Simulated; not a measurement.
# Simulated STM of Zr2CF2 MXene, 2 layers, AB

What would an STM show on Zr2CF2 MXene, 2 layers, AB at several biases?

Main program and level: unnamed code; plane-wave DFT, PBE-D4, built-in PAW, in the first sound run; inputs show where later runs differ.

## 1. The structure

The cell holds 10 atoms: 4 F, 4 Zr and 2 C. Cell: a = 3.289 Å, b = 3.289 Å, c = 54.781 Å, α = 90.0°, β = 90.0°, γ = 120.0°. Vacuum lies along c.

## 2. Relaxation

The starting cell is a guess, so the in-plane lattice and the atoms are relaxed first, with the slab cut off from its images along the normal.

Contents of input.yaml:

```yaml
crystal:
  lattice:
    - [3.289, 0.0, 0.0]
    - [-1.6445, 2.848357553, 0.0]
    - [0.0, 0.0, 54.7813648066]
  atoms:
    - { symbol: F, position: [0.3333333333, 0.6666666667, 0.3915565097] }
    - { symbol: Zr, position: [0.6666666667, 0.3333333333, 0.4097668889] }
    - { symbol: C, position: [0.0, 0.0, 0.4334565465] }
    - { symbol: Zr, position: [0.3333333333, 0.6666666667, 0.4571462041] }
    - { symbol: F, position: [0.6666666667, 0.3333333333, 0.4753565833] }
    - { symbol: F, position: [0.6666666667, 0.3333333333, 0.5246434167] }
    - { symbol: Zr, position: [0.0, 0.0, 0.5428537959] }
    - { symbol: C, position: [0.3333333333, 0.6666666667, 0.5665434535] }
    - { symbol: Zr, position: [0.6666666667, 0.3333333333, 0.5902331111] }
    - { symbol: F, position: [0.0, 0.0, 0.6084434903] }
  periodic: [true, true, false]
kpoints:
  mp_grid: { grid: [10, 10, 1] }
hamiltonian:
  xc: pbe
  dispersion: d4
scf:
  occupations: { method: fermi_dirac, width: 0.05 }
  convergence: { dr2_threshold: 1.0e-09 }
relax:
  f_tol: 0.015
  max_steps: 90
  cell: {}
output:
  write_potential: true
  write_density: true
  volumetric_format: npy
```

Command:

```
> dft run input.yaml --threads 2 --pin off --max-ram 3072MiB --backend cpu --events-out ev --progress --plain --runs-dir out
```

Numbers of over 12 decimals in the logs are rounded to 6 here.

What it wrote:

```text
Warning: relax.cell: scf.convergence.dr2_threshold = 1e-9 eV is looser than the 2.08858034416e-10 eV advised for a relaxation that steers and ends on the stress (1e-10 eV for each atom of the cell: 10, times the square of relax.cell.stress_2d_tol = 0.05 N/m over 21.9 Å (the atoms' height at the walk's start and 5 Å past either face), 2.285e-2 GPa, over a crystal's default 0.05). What an SCF threshold leaves in a stress goes as its square root, and in the free energy as the threshold itself, and one threshold admits the most on a small cell: [figures from the program's tests cut] Set scf.convergence.dr2_threshold to 2.08858034416e-10 eV or tighter. [rest of the remark cut]
Engine: dft, aarch64-unknown-linux-gnu
Pseudopotentials: kind: paw
Pseudopotential: F, paw, valence charge 7, recommended cutoff 420 eV (normal), F.paw
Pseudopotential: Zr, paw, valence charge 12, recommended cutoff 420 eV (normal), Zr.paw
Pseudopotential: C, paw, valence charge 4, recommended cutoff 420 eV (normal), C.paw
Functional definition: PBE
  parameter kappa = 0.804
  parameter beta = 0.066725
  exchange = pbe_x(kappa = kappa, mu = beta*pi^2/3)
  correlation = pbe_c(beta = beta)
Crystal: 10 atoms, lattice volume = 513.205 Å³
Basis set: ecut = 420 eV, 10215 PW (Γ), exchange–correlation on 48×48×750 points (8 copies of the dense FFT grid, shifted against one another)
Bands: 52, of which v1, the nominal top of the filled ones, is band 42 counted from 1 (41 counted from 0)
Symmetry: 12 space group operations
Space group: P-3m1 (ITA 164), of the structure as read, at distance tolerance 8.0e-5 Å
k-points: 14 of 100
Non-local potential: F, projectors of the file, l = 0: 2, l = 1: 2, l = 2: 1
Non-local potential: Zr, projectors of the file, l = 0: 3, l = 1: 2, l = 2: 2, l = 3: 2
Non-local potential: C, projectors of the file, l = 0: 2, l = 1: 2, l = 2: 1
PAW form: soft (Blöchl's): semilocal exchange-correlation on the pseudo side does not see the compensation charge
PAW one-centre angular grid: F, 110 points (default); XC on 64 Gauss nodes
PAW one-centre angular grid: Zr, 590 points (default); XC on 64 Gauss nodes
PAW one-centre angular grid: C, 110 points (default); XC on 64 Gauss nodes
Initial density: superposition of atomic densities (neutral atoms: chi_scale 0, normalization atom), corrected by the library's trained network
Initial wavefunctions: pseudopotential atomic-orbital guess
Functional: x = pbe(κ = 0.804, μ = 0.219515), c = pbe(β = 0.066725)
SCF iter   1: F=—  HF=-20481.296552 eV  |F-HF|=—  |Δ(HF+E_count)|=         —  Δρ=3.63e-3  dr2=3.46e-1  ethr=1.77e-3  ⟨swp⟩=15.3  Hψ=4920  notcnv=0
preconditioner: auto → LDOS  [metal: Δε(μ)=0.032 eV  Ē_g=8.888 eV  σ=0.050 eV  W_gap=0.16  n_scr=34 (ndim 8)  ℏωp=10.9 eV  f_vac=0.733  D(μ)=2.74/eV (n_scr^D=16)  β→1.0]
SCF iter   2: F=—  HF=-20481.273733 eV  |F-HF|=—  |Δ(HF+E_count)|=   2.28e-2  Δρ=3.36e-3  dr2=1.18e-1  ethr=4.12e-4  ⟨swp⟩=6.6  Hψ=1858  notcnv=0  defer=30
SCF iter   3: F=—  HF=-20481.255603 eV  |F-HF|=—  |Δ(HF+E_count)|=   1.81e-2  Δρ=6.84e-4  dr2=6.16e-3  ethr=1.40e-4  ⟨swp⟩=4.1  Hψ=1333  notcnv=0  defer=31
SCF iter   4: F=—  HF=-20481.255323 eV  |F-HF|=—  |Δ(HF+E_count)|=   2.80e-4  Δρ=2.83e-4  dr2=3.98e-4  ethr=7.33e-6  ⟨swp⟩=4.0  Hψ=1523  notcnv=0  defer=30
SCF iter   5: F=—  HF=-20481.255307 eV  |F-HF|=—  |Δ(HF+E_count)|=   1.51e-5  Δρ=8.14e-5  dr2=4.70e-5  ethr=4.74e-7  ⟨swp⟩=3.6  Hψ=1608  notcnv=0  defer=31
SCF iter   6: F=—  HF=-20481.255500 eV  |F-HF|=—  |Δ(HF+E_count)|=   1.92e-4  Δρ=3.04e-5  dr2=5.76e-6  ethr=5.60e-8  ⟨swp⟩=3.1  Hψ=1533  notcnv=0  defer=28
SCF iter   7: F=—  HF=-20481.255131 eV  |F-HF|=—  |Δ(HF+E_count)|=   3.69e-4  Δρ=7.48e-6  dr2=3.08e-7  ethr=6.85e-9  ⟨swp⟩=3.3  Hψ=1423  notcnv=0  defer=28
SCF iter   8: F=—  HF=-20481.255132 eV  |F-HF|=—  |Δ(HF+E_count)|=   5.95e-7  Δρ=2.89e-6  dr2=7.91e-8  ethr=3.67e-10  ⟨swp⟩=3.6  Hψ=1583  notcnv=0  defer=28
SCF iter   9: F=—  HF=-20481.255132 eV  |F-HF|=—  |Δ(HF+E_count)|=   6.56e-8  Δρ=8.53e-7  dr2=4.14e-9  ethr=9.42e-11  ⟨swp⟩=3.1  Hψ=1338  notcnv=0  defer=28
SCF iter  10: F=-20481.255132 eV  HF=-20481.255132 eV  |F-HF|=6.18e-11  |Δ(HF+E_count)|=   9.21e-9  Δρ=2.78e-7  dr2=3.59e-10  ethr=1.19e-12  ⟨swp⟩=12.8  Hψ=6123  notcnv=0
SCF 1 converged in 10 iterations: F = -20481.255132 eV  dr2 = 3.59e-10
  greatest PAW one-centre occupation: 0.996 electrons in one spin orbital (limit 2), on the Zr atom at site 8 (counted from 0), in its partial waves of l = 0
relax step   1: F+E_penalty+E_count = -20481.25513160 eV  Δ(F+E_penalty+E_count) = +0.000e0 eV  max|allowed force component| = 4.223e0 eV/Å  Δτ_max = 0.0000 Å  P = +18.502 N/m  Ω = 513.205 Å³  fix = [c, alpha, beta]  reactions: c +0.000 N/m  (10 SCF iters, accepted)
Crystal: 10 atoms, lattice volume = 515.692 Å³
Basis set: ecut = 420 eV, 10263 PW (Γ), exchange–correlation on 48×48×750 points (8 copies of the dense FFT grid, shifted against one another)
Initial density: handed on by an earlier stage of this run
Initial wavefunctions: those handed on with the density
iter 1 solved again at ethr=1.57e-3 eV; its pass at ethr=3.10e-3 eV (dr2=1.32e0 eV) is discarded
SCF iter   1: F=—  HF=-20483.553164 eV  |F-HF|=—  |Δ(HF+E_count)|=         —  Δρ=1.26e-2  dr2=1.33e0  ethr=1.57e-3  ⟨swp⟩=2.5  Hψ=4909  notcnv=0
preconditioner: auto → LDOS  [metal: Δε(μ)=0.172 eV  Ē_g=17.346 eV  σ=0.050 eV  W_gap=0.48  n_scr=34 (ndim 8)  ℏωp=14.2 eV  f_vac=0.745  D(μ)=1.04/eV (n_scr^D=10)  β→1.0]
SCF iter   2: F=—  HF=-20483.533377 eV  |F-HF|=—  |Δ(HF+E_count)|=   1.98e-2  Δρ=1.35e-2  dr2=1.58e0  ethr=1.57e-3  ⟨swp⟩=6.8  Hψ=2493  notcnv=0  defer=15
SCF iter   3: F=—  HF=-20483.126050 eV  |F-HF|=—  |Δ(HF+E_count)|=   4.07e-1  Δρ=3.82e-3  dr2=1.09e-1  ethr=1.57e-3  ⟨swp⟩=3.9  Hψ=1590  notcnv=0  defer=34
SCF iter   4: F=—  HF=-20483.103257 eV  |F-HF|=—  |Δ(HF+E_count)|=   2.28e-2  Δρ=7.12e-4  dr2=3.35e-3  ethr=1.30e-4  ⟨swp⟩=3.4  Hψ=1436  notcnv=0  defer=34
SCF iter   5: F=—  HF=-20483.103968 eV  |F-HF|=—  |Δ(HF+E_count)|=   7.11e-4  Δρ=4.38e-4  dr2=1.05e-3  ethr=3.98e-6  ⟨swp⟩=3.6  Hψ=1582  notcnv=0  defer=34
SCF iter   6: F=—  HF=-20483.103888 eV  |F-HF|=—  |Δ(HF+E_count)|=   8.00e-5  Δρ=1.32e-4  dr2=5.32e-5  ethr=1.25e-6  ⟨swp⟩=2.9  Hψ=1215  notcnv=0  defer=34
SCF iter   7: F=—  HF=-20483.104118 eV  |F-HF|=—  |Δ(HF+E_count)|=   2.30e-4  Δρ=5.26e-5  dr2=1.43e-5  ethr=6.33e-8  ⟨swp⟩=3.7  Hψ=1833  notcnv=0  defer=34
SCF iter   8: F=—  HF=-20483.104124 eV  |F-HF|=—  |Δ(HF+E_count)|=   5.84e-6  Δρ=1.35e-5  dr2=6.61e-7  ethr=1.70e-8  ⟨swp⟩=2.9  Hψ=1319  notcnv=0  defer=34
[...]
SCF iter   9: F=—  HF=-20483.495391 eV  |F-HF|=—  |Δ(HF+E_count)|=   1.69e-7  Δρ=1.41e-6  dr2=6.39e-9  ethr=1.43e-10  ⟨swp⟩=3.2  Hψ=1552  notcnv=0  defer=34
SCF iter  10: F=-20483.495391 eV  HF=-20483.495391 eV  |F-HF|=5.47e-9  |Δ(HF+E_count)|=   3.26e-8  Δρ=4.03e-7  dr2=5.07e-10  ethr=1.19e-12  ⟨swp⟩=12.9  Hψ=6375  notcnv=0
SCF 3 converged in 10 iterations: F = -20483.495391 eV  dr2 = 5.07e-10
relax step   3: F+E_penalty+E_count = -20483.49539057 eV  Δ(F+E_penalty+E_count) = -3.917e-1 eV  max|allowed force component| = 4.783e-1 eV/Å  Δτ_max = 0.1946 Å  P = +2.490 N/m  Ω = 507.576 Å³  energy of the carried Pulay correction = +3.704e-3 eV  fix = [c, alpha, beta]  reactions: c +0.000 N/m  (10 SCF iters, accepted)
[...]
relax step   4: F+E_penalty+E_count = -20483.61786214 eV  Δ(F+E_penalty+E_count) = -1.225e-1 eV  max|allowed force component| = 7.754e-2 eV/Å  Δτ_max = 0.2000 Å  P = -0.528 N/m  Ω = 513.956 Å³  energy of the carried Pulay correction = -4.909e-4 eV  fix = [c, alpha, beta]  reactions: c -0.000 N/m  (12 SCF iters, accepted)
[...]
relax step   5: F+E_penalty+E_count = -20483.62881932 eV  Δ(F+E_penalty+E_count) = -1.096e-2 eV  max|allowed force component| = 2.414e-2 eV/Å  Δτ_max = 0.0718 Å  P = +0.111 N/m  Ω = 512.772 Å³  energy of the carried Pulay correction = +2.840e-4 eV  fix = [c, alpha, beta]  reactions: c +0.000 N/m  (10 SCF iters, accepted)
[...]
relax step   6: F+E_penalty+E_count = -20483.63111312 eV  Δ(F+E_penalty+E_count) = -2.294e-3 eV  max|allowed force component| = 1.282e-2 eV/Å  Δτ_max = 0.0402 Å  P = -0.040 N/m  Ω = 512.587 Å³  energy of the carried Pulay correction = +4.050e-4 eV  fix = [c, alpha, beta]  reactions: c -0.000 N/m  (10 SCF iters, accepted)
[...]
relax step   7: F+E_penalty+E_count = -20483.63170511 eV  Δ(F+E_penalty+E_count) = -5.920e-4 eV  max|allowed force component| = 8.320e-3 eV/Å  Δτ_max = 0.0266 Å  P = -0.036 N/m  Ω = 512.500 Å³  energy of the carried Pulay correction = +4.619e-4 eV  fix = [c, alpha, beta]  reactions: c -0.000 N/m  (10 SCF iters, accepted)
Initial wavefunctions: pseudopotential atomic-orbital guess (no wavefunctions were taken with the density)
iter 1 solved again at ethr=1.08e-7 eV; its pass at ethr=3.10e-3 eV (dr2=9.08e-5 eV) is discarded
SCF iter   1: F=—  HF=-20483.631320 eV  |F-HF|=—  |Δ(HF+E_count)|=         —  Δρ=8.20e-6  dr2=5.76e-8  ethr=1.08e-7  ⟨swp⟩=7.1  Hψ=7856  notcnv=0
preconditioner: auto → LDOS  [insulator: Δε(μ)=0.207 eV  Ē_g=8.294 eV  σ=0.050 eV  W_gap=0.72  n_scr=34 (ndim 8)  ℏωp=10.9 eV  f_vac=0.725  D(μ)=1.27/eV (n_scr^D=10)  ε∞_Penn≈2.7  β→1.0]
SCF iter   2: F=—  HF=-20483.631068 eV  |F-HF|=—  |Δ(HF+E_count)|=   2.52e-4  Δρ=7.36e-6  dr2=1.58e-7  ethr=6.86e-11  ⟨swp⟩=5.6  Hψ=2687  notcnv=0
SCF iter   3: F=—  HF=-20483.631068 eV  |F-HF|=—  |Δ(HF+E_count)|=   2.71e-8  Δρ=2.14e-6  dr2=1.84e-8  ethr=6.86e-11  ⟨swp⟩=3.1  Hψ=1417  notcnv=0
SCF iter   4: F=-20483.631068 eV  HF=-20483.631068 eV  |F-HF|=3.46e-10  |Δ(HF+E_count)|=   1.04e-9  Δρ=3.04e-7  dr2=4.36e-10  ethr=1.19e-12  ⟨swp⟩=16.3  Hψ=7201  notcnv=0
SCF 8 converged in 4 iterations: F = -20483.631068 eV  dr2 = 4.36e-10
relax step   8: F+E_penalty+E_count = -20483.63106771 eV  Δ(F+E_penalty+E_count) = +6.374e-4 eV  max|allowed force component| = 8.321e-3 eV/Å  Δτ_max = 0.0000 Å  P = -0.002 N/m  Ω = 512.500 Å³  fix = [c, alpha, beta]  reactions: c -0.000 N/m  stress off target by 2.02e-3 N/m on what of the cell is left free  SCF on the basis re-selected at this cell (its energy is not comparable with the rows above)  (4 SCF iters)
basis re-selected at this cell: Δ(F+E_penalty+E_count) = +6.374e-4 eV, ΔP = +0.034 N/m vs the last step (what re-selecting the basis moved, of the pressure what is left beyond the Pulay correction that the steps carried, after the strain that the cell walked since its last selection, with what the two solves' SCF thresholds leave and, on support functions, any second-order correction that the steps lacked; it is no m [...]
WARN: The output density's exchange-correlation potential varies sharply where the density is thin. Do not read a vacuum level from v_tot or v_xc, or from such a field of the output density. On a cell that repeats whose density bears no net charge and no dipole along the vacuum's axis use v_es (v_loc + v_h of the components); under efield.dipole_correction with no amplitude use v_es + v_field, which holds any externa [...]
SCF converged after 4 iterations
Free energy (F): -20483.631068 eV
Harris-Foulkes:  -20483.631068 eV  (|F-HF|=3.46e-10)
Internal energy: -20483.619447 eV  (E = F + TS)
E sigma→0 (E₀):  -20483.625258 eV
Entropy (-TS):   -0.011620 eV (-1.162 meV/atom)
Fermi energy:    -3.965680 eV
--- Per-component energies (eV) ---
  E_band       = -1855.663660
  E_kinetic    = 2346.996225
  E_local      = -591442.030831  (includes V_loc(G=0)·N_el)
  E_nonlocal   = 661.856337
  E_hartree    = 294237.068599
  E_xc         = -1069.164843
  E_vxc        = -1301.557329  (∫ρ·V_xc dr)
  E_paw        = -12813.821819  (= ΣΔE_a)
  E_vpaw       = -595.079322  (= ΣTr[D̂ρ^β])
  E_aug_tail   = 0.008260  (compensation charges beyond the density's cutoff)
  E_ewald      = 287596.909772
  E_disp       = -1.441148  (pairwise vdW)
  E_smearing   = -0.011620  (= −TS)
  E_closure    = 0.000000  (closes the sum)
  Σ components = -20483.631068   (vs F -20483.631068, Δ=0.00e0)
--- Forces (eV/Å), atoms counted from 1 ---
  atom   1  F      0.00000000    -0.00000000     0.00034490
  atom   2  Zr     0.00000000    -0.00000000    -0.00009649
  atom   3  C      0.00000000    -0.00000000     0.00832100
  atom   4  Zr    -0.00000000     0.00000000    -0.00645143
  atom   5  F     -0.00000000     0.00000000    -0.00689841
  atom   6  F      0.00000000    -0.00000000     0.00689841
  atom   7  Zr     0.00000000    -0.00000000     0.00645143
  atom   8  C     -0.00000000     0.00000000    -0.00832100
  atom   9  Zr    -0.00000000     0.00000000     0.00009649
  atom  10  F     -0.00000000     0.00000000    -0.00034490
  max |Σ_I F_I| component: 1.79e-17 eV/Å
--- 2D stress c σ (N/m, compression-positive) ---
       -0.002022       0.000000       0.000000
       -0.000000      -0.002022      -0.000000
        0.000000      -0.000000      -0.000000
  P = ½ c Tr σ = -0.0020 N/m
--- Band table (eV; the first three rows and the last of 14) ---
  k-point 0: bands = [... 38 lower, -7.0510, -7.0510, -3.8004, -3.8004, -3.8004, -3.8004, -3.5670, -3.5567, ... 6 higher]
  k-point 1: bands = [... 38 lower, -7.0753, -7.0721, -4.1568, -4.1535, -3.5889, -3.5885, -3.4671, -3.4571, ... 6 higher]
  k-point 2: bands = [... 38 lower, -7.0969, -7.0948, -4.8606, -4.8558, -3.1377, -3.1193, -2.9953, -2.9946, ... 6 higher]
  k-point 13: bands = [... 38 lower, -7.3703, -7.3701, -3.7169, -3.7163, -3.2808, -3.2602, -2.0463, -2.0130, ... 6 higher]
  the weakly bound empty levels are not read free of the cell's end (no_gap_told)
--- Relaxed structure (7 steps of the walk, 7 accepted, 1 SCFs on fresh bases) ---
  F+E_penalty+E_count = -20483.63106771 eV   max|allowed force component| = 8.321e-3 eV/Å   (the final SCF, on the basis selected at the relaxed cell)
  cell:  # Å, volume = 512.5001 Å³
    - [3.286739, 0, 0]
    - [-1.643370, 2.846400, 0]
    - [0, 0, 54.7813648066]
  atoms:
    - { symbol: F, position: [0.333333, 0.666667, 0.379111] }
    - { symbol: Zr, position: [0.666667, 0.333333, 0.403471] }
    - { symbol: C, position: [1.2835861328005423e-18, 1.1102230246493902e-17, 0.425933] }
    - { symbol: Zr, position: [0.333333, 0.666667, 0.448410] }
    - { symbol: F, position: [0.666667, 0.333333, 0.472729] }
    - { symbol: F, position: [0.666667, 0.333333, 0.527271] }
    - { symbol: Zr, position: [1.1305828534175309e-17, 1.1102230246493905e-17, 0.551590] }
    - { symbol: C, position: [0.333333, 0.666667, 0.574067] }
    - { symbol: Zr, position: [0.666667, 0.333333, 0.596529] }
    - { symbol: F, position: [1.359274715855867e-17, 1.1102230246493905e-17, 0.620889] }
```

Elapsed: 3.9 min, on 2 threads of Arm Neoverse N1, shared host; peak memory 0.96 GiB.

Relaxation path:

```tsv
step	energy less that of the first step (eV)	largest force component (eV/Å)	volume (Å³)
1	0.0000	4.2229	513.21
2	-1.8486	2.2059	515.69
3	-2.2403	0.4783	507.58
4	-2.3627	0.0775	513.96
5	-2.3737	0.0241	512.77
6	-2.3760	0.0128	512.59
7	-2.3766	0.0083	512.50
8*	-2.3759	0.0083	512.50
```

Relaxation steps marked * repeat the geometry before them on a plane-wave basis chosen anew for their cell, so energy and pressure can jump there.

Forces are held to the 12 operations that the run works with; a distortion that breaks them can't arise in this run.

```tsv
cell as run	before	after	change
a (Å)	3.289	3.287	-0.1 %
b (Å)	3.289	3.287	-0.1 %
```

The atoms that moved most (Å, along periodic axes as changes of fractional coordinates times the final cell, across vacuum about the mean position):

```tsv
atom	dx	dy	dz	length
F10	0.000	0.000	0.682	0.682
F1	0.000	0.000	-0.682	0.682
Zr7	0.000	0.000	0.479	0.479
Zr4	0.000	0.000	-0.479	0.479
C3	0.000	0.000	-0.412	0.412
C8	0.000	0.000	0.412	0.412
Zr9	0.000	0.000	0.345	0.345
Zr2	0.000	0.000	-0.345	0.345
```

Numbers from this step:

```yaml
energy_at_zero_smearing: -20483.6253 eV
```

The lattice constant a goes from 3.289 to 3.287 Å.

(Continued in part 2 of 3.)

[Logs are printed without paths, hosts, clocks, repeated set-up lines and the standing remarks that a program may print on its own settings, such as how far it seeks lower states.]

[Hosts, paths, dates, database ids (printed as entryN), source tags and the programs' standing remarks are cut or masked in the printed files.]
